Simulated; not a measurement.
## InS monolayer: optical mode 1 E'' to A2 single part against strain, fitted and tested on a withheld row

System: InS monolayer, 2 In and 2 S in the cell.

Method: DFT PBEsol, scalar-relativistic, plane waves, PAW; PAW set soft_1. Settings shared by all rows: cutoff 420 eV, 9×9×1 k-mesh. The width is clamped, so the contraction across the strain that a free sheet shows is left out. These are harmonic frequencies at zero temperature: anharmonic shifts, linewidths and thermal expansion are left out. The starting cell was built on a prototype and not taken from a measurement. The PAW files were made for PBE; the program adapts parts of them to the functional of the run, but their partial waves stay those of PBE, an approximation that was not tested in this session. Only the zone centre was solved, so an instability at another wavevector cannot show here. In a sheet the LO-TO splitting vanishes at the zone centre, so no such term is missing here.

Optical modes are counted from below at rest and tracked from member to member by their patterns, and modes that stay within 0.3 cm⁻¹ of each other stand once; the cell is clamped and the atoms are relaxed.

Results; the value marked ? is withheld:

```
strain (%)  optical mode 1 E'' to A2 single part (cm⁻¹)
        -3                                        42.55
        -2                                        42.46
        -1                                        42.36
         0                                        42.25
         1                                        42.12
         2                                            ?
         3                                        41.82
         4                                        41.64
         5                                        41.45
```

**Question.** What optical mode 1 E'' to A2 single part should the row at strain = 2 % hold? Fit a suitable law to the other rows.

**Law.** A mode that keeps its pattern shifts smoothly with strain, linearly at first; a cubic holds the slope and its change. In symbols, ω = c0 + c1 x + c2 x² + c3 x³, x in %, with optical mode 1 E'' to A2 single part in cm⁻¹.

**Fit.** Least squares on 8 rows gives c0 = 42.2479, c1 = -0.12031, c2 = -0.0071102 and c3 = -1.5813e-4.

```
strain (%)  computed     fit  computed − fit
        -3     42.55  42.549           0.001
        -2     42.46  42.461          -0.001
        -1     42.36  42.361          -0.001
         0     42.25  42.248           0.002
         1     42.12  42.120           0.000
         3     41.82  41.819           0.001
         4     41.64  41.643          -0.003
         5     41.45  41.449           0.001
```

At zero strain the mode shifts by -0.12 cm⁻¹, or -0.285 %, for each percent of strain.

**Prediction.** At strain = 2 % the law predicts 41.978 cm⁻¹. The computed value is 41.97 cm⁻¹, 0.008 below the prediction (under 0.1 % of it). The row lies between fitted rows, so this is an interpolation. The miss is 4.9 times the rms residual of the fit, 0.002.

Wall times in the study that this comes from, which may hold more runs than are used here (PBEsol, InS, 4 atoms, k-mesh 9×9×1, cutoff 420 eV), all on 4 threads of Arm Neoverse V1, shared host:

| run | runs | wall time |
| --- | --- | --- |
| cell relaxation | 2 | 13 to 23 s each |
| DFPT phonons | 9 | 70 s to 1.8 min each |
| relaxation of atoms | 8 | 28 to 37 s each |

[Logs are printed without paths, hosts, clocks, repeated set-up lines and the standing remarks that a program may print on its own settings, such as how far it seeks lower states.]

[Hosts, paths, dates, database ids (printed as entryN), source tags and the programs' standing remarks are cut or masked in the printed files.]
